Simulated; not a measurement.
Consider FeO2 (1T sheet).

The cell holds 3 atoms: 1 Fe and 2 O. Cell: a = 2.816 Å, b = 2.816 Å, c = 28.557 Å, α = 90.0°, β = 90.0°, γ = 120.0°. Vacuum lies along c.

```xyz
3
Lattice="0.0000 1.9911 1.9911 1.9911 -1.9911 0.0000 16.4876 16.4876 -16.4876" Properties=species:S:1:pos:R:3
Fe    5.3055    5.3055   -5.3055
O     7.1694    5.1783   -5.1783
O     5.4327    5.4327   -3.4416
```

The structure was relaxed with PBE. The structure was generated from a model, not taken from a measurement. The runs that relaxed it are not among those shown. The program's search for lower electronic states was switched off, so nothing shows that the state found is the lowest. PAW set soft_2, made with PBE.

A constrained-RPA run (non-magnetic PBE; Fe d + anion p, bands v8 to c3, 6×6×1 mesh, medium accuracy) builds 11 functions on bands 10 eV wide, with 16.0 electrons in the window. The bare on-site interaction is 24.8 eV and the bare J 0.88 eV.

Question: What U and J survive the screening?

On the Fe d shell, U = 13.67 eV (55 % of the bare value), U′ = 12.20 eV, J = 0.74 eV.

The parent state is non-magnetic and the interaction static (zero frequency); U depends on the window and the orbitals, so it belongs to this model alone. A window that holds the anion p bands defines a model with explicit ligands; its U belongs to that model and is not the U of DFT+U.

Run time: 6.5 min on 4 threads of Arm Neoverse V1, shared host (SCF and constrained RPA, PBE, FeO2, 3 atoms, k-mesh 12×12×1, cutoff 420 eV, screening k-mesh 6×6×1).

[Paths, hosts, dates, memory and timing lines, banners, echoed tables and standing remarks are left out of the program output.]

[Logs are printed without paths, hosts, clocks, repeated set-up lines and the standing remarks that a program may print on its own settings, such as how far it seeks lower states.]

[Runs of the session that timed out or met a known fault of the program may be left out.]

[Hosts, paths, dates, database ids (printed as entryN), source tags and the programs' standing remarks are cut or masked in the printed files.]
